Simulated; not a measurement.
# λ, α²F and ρ(T) of P2W (Cmc2_1), part 2 of 3

The plan: relax P2W (Cmc2_1), check its phonons, and, if the lattice is stable, compute its Eliashberg function and ρ(T).

DFT LDA, scalar-relativistic, plane waves, PAW; PAW set soft_1.

So far. Step 2 (Relaxation): The largest force is now 0.0022 eV/Å and the largest stress component 0.0049 GPa. Step 3 (Tight relaxation): The largest force is now 2.7e-4 eV/Å and the largest stress component 0.0038 GPa, small enough for phonons. The relaxed cell has a, b, c = 3.134, 11.082, 4.930 Å (conventional setting).

### Step 4. Phonons: q 2×2×2, k 6×6×4

Before any scattering is computed, the phonons show whether the structure is a minimum.

Contents of input.yaml:

```yaml
crystal:
  lattice:
    - [1.5671292608, -5.5411467147, 0.0]
    - [1.5671292608, 5.5411467147, 0.0]
    - [0.0, 0.0, 4.9296446873]
  atoms:
    - { symbol: P, position: [0.5700296119, 0.4299703881, 0.1175147003] }
    - { symbol: P, position: [0.4299703881, 0.5700296119, 0.6175147003] }
    - { symbol: P, position: [0.7029209381, 0.2970790619, 0.7993660907] }
    - { symbol: P, position: [0.2970790619, 0.7029209381, 0.2993660907] }
    - { symbol: W, position: [0.9067215254, 0.0932784746, 0.0001192089] }
    - { symbol: W, position: [0.0932784746, 0.9067215254, 0.5001192089] }
kpoints:
  mp_grid: { grid: [6, 6, 4] }
hamiltonian:
  xc: lda
  pseudopotentials: { kind: paw, paw: { folder: soft_1 }, xc_functional: pbe }
scf:
  occupations: { method: methfessel_paxton, width: 0.2 }
output:
  eigenvalues: true
phonons:
  method: dfpt
  qmesh: [2, 2, 2]
  temperatures: { t_max: 1000, t_step: 50 }
  qpath:
    path:
      - [[0.0, 0.0, 0.0], [-0.5, 0.5, 0.0], [-0.26999633, 0.73000367, 0.0]]
      - [[0.26999633, 0.26999633, 0.0], [0.0, 0.0, 0.0], [0.0, 0.0, 0.5], [0.26999633, 0.26999633, 0.5]]
      - [[-0.26999633, 0.73000367, 0.5], [-0.5, 0.5, 0.5], [-0.5, 0.5, 0.0]]
      - [[0.0, 0.0, 0.0], [0.0, 0.5, 0.0], [0.0, 0.5, 0.5], [0.0, 0.0, 0.5], [-0.5, 0.5, 0.5]]
    npoints: 10
```

Run with:

```bash
dft run input.yaml --threads 8 --pin off --max-ram 20480MiB --backend cpu --events-out ev --progress --plain --runs-dir out
```

Numbers of over 12 decimals in the logs are rounded to 6 here.

The log of the run:

```text
Warning: phonons: the dynamical matrix that this run interpolates holds no multipole term above the dipole-dipole one, and a site of this crystal is no centre of inversion, so its interpolated transverse optical and acoustic branches and sound speeds can stay off near Gamma, and the density of states and the thermodynamics with them. What a run solves at a wave vector of phonons.qpoints, Gamma apart, where the deck admits one, is free of this, and under fd what a larger phonons.supercell samples
[...]
Crystal: 6 atoms, lattice volume = 85.615 Å³
Basis set: ecut = 420 eV, 1683 PW (Γ), exchange–correlation on 80×80×72 points (8 copies of the dense FFT grid, shifted against one another)
Bands: 30, of which v1, the nominal top of the filled ones, is band 24 counted from 1 (23 counted from 0)
Symmetry: 4 space group operations
k-points: 39 of 144 (time reversal used)
[...]
SCF iter   1: F=—  HF=-23168.834581 eV  |F-HF|=—  |Δ(HF+E_count)|=         —  Δρ=5.05e-2  dr2=1.63e0  ethr=3.10e-3  ⟨swp⟩=6.4  Hψ=5752  notcnv=0
[...]
SCF iter  10: F=-23168.248938 eV  HF=-23168.248938 eV  |F-HF|=7.28e-12  |Δ(HF+E_count)|=    0.00e0  S|Δr|=    0.00e0  Δρ=4.52e-8  dr2=1.94e-12  ethr=1.00e-12  ⟨swp⟩=9.8  Hψ=5867  notcnv=0
SCF 1 converged in 10 iterations: F = -23168.248938 eV  dr2 = 1.94e-12
[...]
SCF iter   1: F=—  HF=-23168.248939 eV  |F-HF|=—  |Δ(HF+E_count)|=         —  Δρ=8.62e-7  dr2=6.12e-10  ethr=9.23e-8  ⟨swp⟩=3.7  Hψ=9021  notcnv=0
eigensolver tolerance schedule: the retry pair's looser diagonalisation over-reported the residual by 72401.89 of it (diagonalisation noise at an unbounded share of the residual, at the tolerance the schedule requests for it); recorded, not acted on — ethr = c·dr2/N_el stays at c = 1.0e-1
[...]
SCF iter   2: F=—  HF=-23168.248938 eV  |F-HF|=—  |Δ(HF+E_count)|=   1.11e-6  S|Δr|=    0.00e0  Δρ=3.85e-7  dr2=1.18e-10  ethr=1.27e-12  ⟨swp⟩=4.0  Hψ=3081  notcnv=0
[...]
SCF iter   5: F=-23168.248938 eV  HF=-23168.248938 eV  |F-HF|=1.46e-11  |Δ(HF+E_count)|=  7.28e-12  S|Δr|=    0.00e0  Δρ=6.18e-8  dr2=3.13e-12  ethr=1.00e-12  ⟨swp⟩=3.1  Hψ=2499  notcnv=0
SCF 2 converged in 5 iterations: F = -23168.248938 eV  dr2 = 3.13e-12
phonons: the bands overlap, so this run is a metal and interpolates without the dipole-dipole term. If the crystal is really an insulator or semiconductor, its LO-TO splitting is missing
NSCF: frozen V_eff on 39 k-points
[...]
DFPT response loops at q = (0, 0, 0) (fractional): preconditioner auto → Kerker (q_TF=auto, 2.477 Å⁻¹) (partly filled bands, converged f_vac=0.000); β = 1.00, the filter's whole step (`scf.mixing.beta` (0.50) is not read by the response loops under this deck's `scf.mixing.preconditioner`; to damp them name `kerker` or `kerker_dos`, under which they read `scf.mixing.beta`, and type it under 1.00, their step now; both keys bind the ground state too); Broyden in place of MSR1
[...]
SCF converged after 10 iterations
Stability not checked: this state was not tested for a lower state beside it, because cold or Methfessel-Paxton smearing, or corrected tetrahedra, fill the levels in a way that the test cannot read (fill_not_monotonic; see scf.lower_state_search)
Free energy (F): -23168.248938 eV
[...]
Internal energy: -23168.246632 eV  (E = F + TS)
E sigma→0 (E₀):  -23168.248362 eV
Entropy (-TS):   -0.002306 eV (-0.384 meV/atom)
Fermi energy:    15.667473 eV
[...]
--- Band table (eV; the first three rows and the last of 39) ---
  k-point 0: bands = [... 20 lower, 13.4289, 14.0364, 14.3423, 14.7064, 15.9061, 16.9640, 16.9942, 17.6625, ... 2 higher]
  k-point 1: bands = [... 20 lower, 14.1781, 14.3106, 14.3995, 15.2884, 16.2002, 16.9304, 17.2503, 18.1938, ... 2 higher]
  k-point 2: bands = [... 20 lower, 14.4563, 14.4563, 15.4244, 15.4244, 16.6013, 16.6013, 17.6314, 17.6314, ... 2 higher]
  k-point 38: bands = [... 20 lower, 13.8241, 13.8241, 14.4458, 14.4458, 16.6377, 16.6377, 18.4660, 18.4660, ... 2 higher]
--- Phonons (Γ-DFPT): 9 representative perturbations + reference (Σ response iterations 27) ---
  ASR residual: 2.384e-5 → 0.000e0 eV/Å²; symmetrization residual: 2.715e-6 eV/Å²
  ASR residual per site (eV/Å²): 9.19e-6 9.19e-6 2.38e-5 2.38e-5 4.91e-6 4.91e-6
  Γ frequencies (cm⁻¹): 0.00 0.00 0.00 164.37 173.68 174.13 258.57 258.66 284.72 287.52 292.88 328.82 352.00 366.71 397.77 450.56 510.98 541.01
--- Phonons (arbitrary-q DFPT): 6 irreducible q on the 2×2×2 mesh ---
  q = [0.0000, 0.0000, 0.0000] (star 1, of the zone-centre solve; hermiticity 2.50e-7, symmetrization 1.60e-14): -0.00 -0.00 0.00 164.37 173.68 174.13 258.57 258.66 284.72 287.52 292.88 328.82 352.00 366.71 397.77 450.56 510.98 541.01
  q = [0.0000, 0.0000, -0.5000] (star 1, 9 solved perturbations on 47 of 144 k-point pairs; hermiticity 2.52e-7, symmetrization 2.72e-14): 120.95 120.95 126.57 126.57 160.66 160.66 261.22 261.22 275.67 275.67 301.96 301.96 369.32 369.32 426.45 426.45 546.78 546.78
[...]
sum rule: each row above includes the acoustic sum rule's correction from the zone centre's row sums; it moved no ω² by more than (0.46 cm⁻¹)²
  mesh force constants: q→R imaginary residual 0.00e0; ASR residual 2.384e-5 → 0.000e0 eV/Å²; symmetrization residual 1.421e-14 eV/Å²
  interpolated dispersion: 114 rows × 18 modes
  density of states and harmonic sums: on the 20×20×14 q-mesh, interpolated from the force constants of a 2×2×2 supercell (no non-analytic term)
  largest difference from the sums on the solved wave vectors: F 7.08e-2 eV, S 1.03e-4 and C_V 3.23e-5 eV/K
  zero-point energy: 0.326845 eV/cell   skipped modes (ω ≤ 0): 3   left out of the sums: 2.98e-5 of the cell's modes: C_V's classical limit lies that fraction below 3 k_B per atom; for a crystal, a wire or a layer, F and S can be off by more, and a phonons.interpolated_qmesh denser along its periods is the remedy for the sampling
```

It took 1.9 min on 8 threads of Arm Neoverse V2, shared host; peak memory 0.93 GiB; 14 min of CPU time.

This step gave:

```yaml
zero_point_energy: 0.3268 eV/cell
share_of_imaginary_modes_in_the_plain_interpolation_between_solved_wavevectors: 0
highest_frequency_solved_or_plainly_interpolated: 549 cm⁻¹
debye_temperature_second_moment: 591 K
```

Solved on the 2×2×2 mesh alone; all other wavevectors are interpolated. Phonon branches along the path, in cm⁻¹:

```tsv
point	branch 1	branch 2	branch 3	branch 4	branch 15	branch 16	branch 17	branch 18
Γ	0	0	0	164	398	451	511	541
halfway	58	62	99	154	399	446	515	539
Y	92	106	131	138	421	427	518	538
halfway	130	134	146	153	396	420	507	532
C0	152	160	166	178	397	417	495	525
jump to Σ0	152	160	166	178	397	417	495	525
halfway	102	107	149	172	407	420	500	531
Γ	0	0	0	164	398	451	511	541
halfway	68	71	98	153	401	448	527	546
Z	121	121	127	127	426	426	547	547
halfway	132	132	151	151	412	412	529	529
A0	144	144	168	168	408	408	514	514
jump to E0	144	144	168	168	408	408	514	514
halfway	141	141	164	164	408	408	529	529
T	130	130	132	132	422	422	542	542
halfway	108	117	128	140	422	424	527	543
Y	92	106	131	138	421	427	518	538
jump to Γ	0	0	0	164	398	451	511	541
halfway	99	104	146	170	404	424	502	532
S	155	157	171	180	401	415	494	526
halfway	148	150	168	170	403	415	502	522
R	141	141	166	166	409	409	514	514
halfway	132	132	151	151	412	412	530	530
Z	121	121	127	127	426	426	547	547
halfway	126	126	127	127	424	424	544	544
T	130	130	132	132	422	422	542	542
```

Among the solved wavevectors the lowest mode, translations apart, is 92.1 cm⁻¹, so these are real on this k mesh.

### Step 5. Electron–phonon run: q 2×2×2, k 6×6×4, scattering 8×8×8

A first run on coarse meshes.

Changes to input.yaml since step 4:

```diff
@@ -32 +32,6 @@
     npoints: 10
+  electrical_resistivity:
+    mesh: [8, 8, 8]
+    temperatures: [20.0, 50.0, 80.0, 100.0, 150.0, 200.0, 273.0, 300.0, 400.0, 500.0, 600.0, 800.0]
+  superconductivity: { mesh: [8, 8, 8], eliashberg_equations: false }
+  electron_occupations: "off"
```

The log of the run:

```text
[...]
Crystal: 6 atoms, lattice volume = 85.615 Å³
Basis set: ecut = 420 eV, 1683 PW (Γ), exchange–correlation on 80×80×72 points (8 copies of the dense FFT grid, shifted against one another)
Bands: 30, of which v1, the nominal top of the filled ones, is band 24 counted from 1 (23 counted from 0)
Symmetry: 4 space group operations
k-points: 39 of 144 (time reversal used)
[...]
SCF iter   1: F=—  HF=-23168.834581 eV  |F-HF|=—  |Δ(HF+E_count)|=         —  Δρ=5.05e-2  dr2=1.63e0  ethr=3.10e-3  ⟨swp⟩=6.4  Hψ=5752  notcnv=0
[...]
SCF iter  10: F=-23168.248938 eV  HF=-23168.248938 eV  |F-HF|=7.28e-12  |Δ(HF+E_count)|=    0.00e0  S|Δr|=    0.00e0  Δρ=4.52e-8  dr2=1.94e-12  ethr=1.00e-12  ⟨swp⟩=9.8  Hψ=5867  notcnv=0
SCF 1 converged in 10 iterations: F = -23168.248938 eV  dr2 = 1.94e-12
[...]
SCF iter   5: F=-23168.248938 eV  HF=-23168.248938 eV  |F-HF|=1.46e-11  |Δ(HF+E_count)|=  7.28e-12  S|Δr|=    0.00e0  Δρ=6.18e-8  dr2=3.13e-12  ethr=1.00e-12  ⟨swp⟩=3.1  Hψ=2499  notcnv=0
SCF 2 converged in 5 iterations: F = -23168.248938 eV  dr2 = 3.13e-12
[...]
SCF iter   1: F=—  HF=-23168.834581 eV  |F-HF|=—  |Δ(HF+E_count)|=         —  Δρ=5.05e-2  dr2=1.63e0  ethr=3.10e-3  ⟨swp⟩=6.4  Hψ=5752  notcnv=0
[...]
SCF iter  10: F=-23168.248938 eV  HF=-23168.248938 eV  |F-HF|=0.00e0  |Δ(HF+E_count)|=    0.00e0  S|Δr|=    0.00e0  Δρ=4.51e-8  dr2=1.96e-12  ethr=1.00e-12  ⟨swp⟩=2.8  Hψ=2528  notcnv=0
SCF 3 converged in 10 iterations: F = -23168.248938 eV  dr2 = 1.96e-12
[...]
SCF converged after 10 iterations
[...]
Free energy (F): -23168.248938 eV
[...]
Internal energy: -23168.246632 eV  (E = F + TS)
E sigma→0 (E₀):  -23168.248362 eV
Entropy (-TS):   -0.002306 eV (-0.384 meV/atom)
Fermi energy:    15.667473 eV
[...]
--- Band table (eV; the first three rows and the last of 39) ---
  k-point 0: bands = [... 20 lower, 13.4289, 14.0364, 14.3423, 14.7064, 15.9061, 16.9640, 16.9942, 17.6625, ... 2 higher]
  k-point 1: bands = [... 20 lower, 14.1781, 14.3106, 14.3995, 15.2884, 16.2002, 16.9304, 17.2503, 18.1938, ... 2 higher]
  k-point 2: bands = [... 20 lower, 14.4563, 14.4563, 15.4244, 15.4244, 16.6013, 16.6013, 17.6314, 17.6314, ... 2 higher]
  k-point 38: bands = [... 20 lower, 13.8241, 13.8241, 14.4458, 14.4458, 16.6377, 16.6377, 18.4660, 18.4660, ... 2 higher]
[...]
ASR residual: 1.392e-5 → 0.000e0 eV/Å²; symmetrization residual: 1.311e-7 eV/Å²
  ASR residual per site (eV/Å²): 8.81e-6 8.81e-6 1.39e-5 1.39e-5 4.36e-6 4.36e-6
[...]
--- Phonons (arbitrary-q DFPT): 6 irreducible q on the 2×2×2 mesh ---
[...]
interpolated dispersion: 114 rows × 18 modes
[...]
--- Electrical resistivity: potentials and phonons of a 2×2×2 supercell ---
  scattering by harmonic phonons alone, with no dipole-dipole term; scattering by other electrons, impurities, surfaces and spin disorder is left out, and so is spin–orbit coupling
  the resistivity is that of a variational response, whose dependence on the energy is improved iteratively
  at the Fermi level of each mesh (of a tensor a third of its trace):
           mesh   spin    states/(eV spin)  plasma energy (eV)         λ      λ_tr    ħω_log (meV)
          8×8×8                     0.5449              2.2753    0.1873    0.1791          25.811
          4×4×4                     0.3868              2.0561    0.1233    0.1502          28.089
  resistivity on the deck's mesh, µΩ·cm:
     T (K)       trace/3  mesh converged            xx            yy            zz    lowest order   relaxation time
     20.00     8.7140e-3              no     1.0918e-2     1.0127e-2     5.0967e-3       1.7235e-2         1.1332e-2
     50.00     6.4545e-1              no     7.8470e-1     7.7276e-1     3.7888e-1       9.9730e-1         6.9915e-1
     80.00      2.9303e0              no      3.5716e0      3.5344e0      1.6848e0        3.8058e0          3.0212e0
    100.00      5.2560e0              no      6.3335e0      6.4078e0      3.0266e0        6.4121e0          5.3370e0
    150.00      1.2835e1              no      1.5046e1      1.5993e1      7.4649e0        1.4305e1          1.2792e1
    200.00      2.1464e1              no      2.4786e1      2.7053e1      1.2553e1        2.2895e1          2.1217e1
    273.00      3.4144e1              no      3.9048e1      4.3331e1      2.0054e1        3.5435e1          3.3572e1
    300.00      3.8724e1              no      4.4210e1      4.9188e1      2.2776e1        3.9984e1          3.8033e1
    400.00      5.5064e1              no      6.2736e1      6.9854e1      3.2602e1        5.6317e1          5.3939e1
    500.00      7.0445e1              no      8.0405e1      8.8809e1      4.2121e1        7.1821e1          6.8911e1
    600.00      8.4957e1              no      9.7347e1      1.0610e2      5.1424e1        8.6550e1          8.3023e1
    800.00      1.1188e2              no      1.2960e2      1.3644e2      6.9599e1        1.1421e2          1.0916e2
  mean free path at 20 K (of a tensor a third of its trace): 93938 nm by what each carries, 58606 by the Fermi surface alone
  Hall coefficient in a weak field at 20 K (a third of the trace): -3.285e-9 m³/C (how far it moves between the two finest meshes is not known); by each state's relaxation time: -3.575e-9 m³/C; by a constant relaxation time: -1.937e-9 m³/C
[...]
the resistivity times a path that all electrons share, by the Fermi surface of the deck's mesh alone (a third of the trace): 5.085e-15 Ω·m²
  not converged in the mesh (λ; λ_tr; the resistivity at 20 K by 74.56 %; the resistivity at 50 K by 90.39 %; the resistivity at 80 K by 94.47 %; the resistivity at 100 K by 86.49 %; the resistivity at 150 K by 70.99 %; the resistivity at 200 K by 62.43 %; the resistivity at 273 K by 55.59 %; the resistivity at 300 K by 53.92 %; the resistivity at 400 K by 49.93 %; the resistivity at 500 K by 47.44 %; the resistivity [...]
  vibrations of 8 cells: unjudged by the run; compare a larger repeat
  the changes of the potential over all sites missed a rigid shift's by 0.00 % (the site terms' by 0.04 %)
  between the force constants' wavevectors the phonons are obtained by Fourier interpolation alone: phonons.electron_occupations is off
--- Superconductivity: potentials and phonons of a 2×2×2 supercell ---
  pairing by harmonic phonons, in the closed forms alone; spin fluctuations are left out, and so is spin–orbit coupling
           mesh         λ    ħω_log (meV)  μ* declared at (meV)
          8×8×8    0.1873          25.811               32.017
          4×4×4    0.1233          28.089               33.523
  λ by the species' shares of the modes' patterns: P 0.0887, W 0.0986
  transition temperature on the deck's mesh (K), isotropic and anisotropic, restricted to the Fermi surface (FSR) and over the full bandwidth (FBW), and the last with the density of states resolved in a narrower window:
        μ*   McMillan   Allen–Dynes      iso. FSR      iso. FBW    aniso. FSR    aniso. FBW  narrow window
      0.08      0.001         0.001             -             -             -             -              -
      0.10      0.000         0.000             -             -             -             -              -
      0.12      0.000         0.000             -             -             -             -              -
      0.13      0.000         0.000             -             -             -             -              -
      0.14      0.000         0.000             -             -             -             -              -
      0.16      0.000         0.000             -             -             -             -              -
      0.20          -             -             -             -             -             -              -
  not judged without the Eliashberg equations: between neighbouring meshes, the two finest first, λ moves by 34.18 %
  vibrations of 8 cells: unjudged by the run; compare a larger repeat
[...]
```

Wall time 2.7 min (8 threads); peak memory 1.4 GiB.

This step gave:

- resistivity at 300 K: 38.72 μΩ cm, mean of the axes
- coupling constant λ: 0.1873
- density of states at the Fermi level: 0.5449 states/eV a spin and cell
- log mean phonon energy ħω_log: 25.81 meV
- transport coupling constant λ_tr: 0.1888, 0.1823, 0.1662 (xx, yy, zz)
- Drude plasma energy: 2.107, 1.948, 2.701 eV (xx, yy, zz)
- resistivity times mean free path: 44.09, 79.39, 29.08 × 10⁻¹⁶ Ω m² (xx, yy, zz)
- second-moment phonon energy ħω₂: 32.02 meV

The Eliashberg function α²F has structure finer than the step of the table below, so its rows give means over 2.5 meV, whole bins alone (the curve runs from 0.266 to 67.8 meV). Peaks (meV: height): α²F 21.54: 0.173, 35.36: 0.0867, 42.27: 0.408, 43.87: 0.168, 49.72: 0.117, 51.31: 0.105; α²F tr 20.47: 0.139, 42.27: 0.565, 43.87: 0.200, 49.72: 0.110, 51.31: 0.120.

Eliashberg function α²F against phonon energy; means over each step:

```tsv
phonon energy (meV)	α²F	α²F tr
2.5	2.2e-5	0
5.0	4.9e-4	2.1e-4
7.5	0.00313	0.00144
10.0	0.00972	0.00523
12.5	0.0234	0.0150
15.0	0.0331	0.0290
17.5	0.0638	0.0591
20.0	0.138	0.101
22.5	0.104	0.0918
25.0	0.00839	0.0158
27.5	1.1e-4	2.1e-4
30.0	0.0214	0.0385
32.5	0.0500	0.0547
35.0	0.0601	0.0383
37.5	0.0362	0.0489
40.0	0.0527	0.0562
42.5	0.162	0.204
45.0	0.104	0.141
47.5	0.0340	0.0344
50.0	0.0632	0.0679
52.5	0.0485	0.0396
55.0	0.00678	0.00373
57.5	0	0
60.0	0.00220	0.00368
62.5	0.0308	0.0449
65.0	0.0226	0.0244
```

By its own test the run is not converged in the mesh. λ = 0.187 and 38.7 μΩ cm at 300 K. The run's own test puts 54 % between its two finest meshes on the component of the resistivity at 300 K that moves most, so it is not converged. By the run's own test λ moves by 34 % between its two finest scattering meshes.

### Step 6. Coupling and resistivity: q 2×2×2, k 8×8×4, scattering 12×12×8

The next rung changes the k mesh of the density and its response; the scattering mesh, which samples the Fermi surface.

Changes to input.yaml since step 5:

```diff
@@ -13,3 +13,3 @@
 kpoints:
-  mp_grid: { grid: [6, 6, 4] }
+  mp_grid: { grid: [8, 8, 4] }
 hamiltonian:
@@ -33,5 +33,4 @@
   electrical_resistivity:
-    mesh: [8, 8, 8]
+    mesh: [12, 12, 8]
     temperatures: [20.0, 50.0, 80.0, 100.0, 150.0, 200.0, 273.0, 300.0, 400.0, 500.0, 600.0, 800.0]
-  superconductivity: { mesh: [8, 8, 8], eliashberg_equations: false }
-  electron_occupations: "off"
+  superconductivity: { mesh: [12, 12, 8] }
```

The log of the run:

```text
[...]
Crystal: 6 atoms, lattice volume = 85.615 Å³
Basis set: ecut = 420 eV, 1683 PW (Γ), exchange–correlation on 80×80×72 points (8 copies of the dense FFT grid, shifted against one another)
Bands: 30, of which v1, the nominal top of the filled ones, is band 24 counted from 1 (23 counted from 0)
Symmetry: 4 space group operations
k-points: 63 of 256 (time reversal used)
[...]
not converged in the mesh (λ): between neighbouring meshes, the two finest first, λ moves by 8.08 % and the anisotropic transition temperature over the full bandwidth at μ* = 0.13 by nothing (neither mesh has one); converged means that the two finest part by at most 2.00 % and 5.00 %
  vibrations of 8 cells: unjudged by the run; compare a larger repeat
[...]
[key lines of the parts left out:]
SCF converged after 10 iterations
Free energy (F): -23168.267538 eV
Fermi energy:    15.698792 eV
```

It took 4.2 min on 8 threads; peak memory 1.5 GiB.

Numbers from this step:

- zero-point energy: 0.3280 eV/cell
- highest frequency, solved or plainly interpolated: 550.4 cm⁻¹
- Debye temperature (second moment): 593 K
- resistivity at 300 K: 38.17 μΩ cm, mean of the axes
- coupling constant λ: 0.1783
- density of states at the Fermi level: 0.5603 states/eV a spin and cell
- log mean phonon energy ħω_log: 26.73 meV
- transport coupling constant λ_tr: 0.1903, 0.1787, 0.1659 (xx, yy, zz)
- Drude plasma energy: 2.326, 1.86, 2.674 eV (xx, yy, zz)
- resistivity times mean free path: 38.17, 76.92, 29.18 × 10⁻¹⁶ Ω m² (xx, yy, zz)
- second-moment phonon energy ħω₂: 33.28 meV

By its own test the run is not converged in the mesh. λ = 0.178 and 38.2 μΩ cm at 300 K, against 0.187 and 38.7 in the run with q 2×2×2, k 6×6×4, scattering 8×8×8 (-4.8 % and -1.4 %). The run's own test puts 30 % between its two finest meshes on the component of the resistivity at 300 K that moves most, more than that change. By the run's own test λ moves by 8 % between its two finest scattering meshes.

[end of part 2 of 3]

[Logs are printed without paths, hosts, clocks, repeated set-up lines and the standing remarks that a program may print on its own settings, such as how far it seeks lower states.]

[Hosts, paths, dates, database ids (printed as entryN), source tags and the programs' standing remarks are cut or masked in the printed files.]
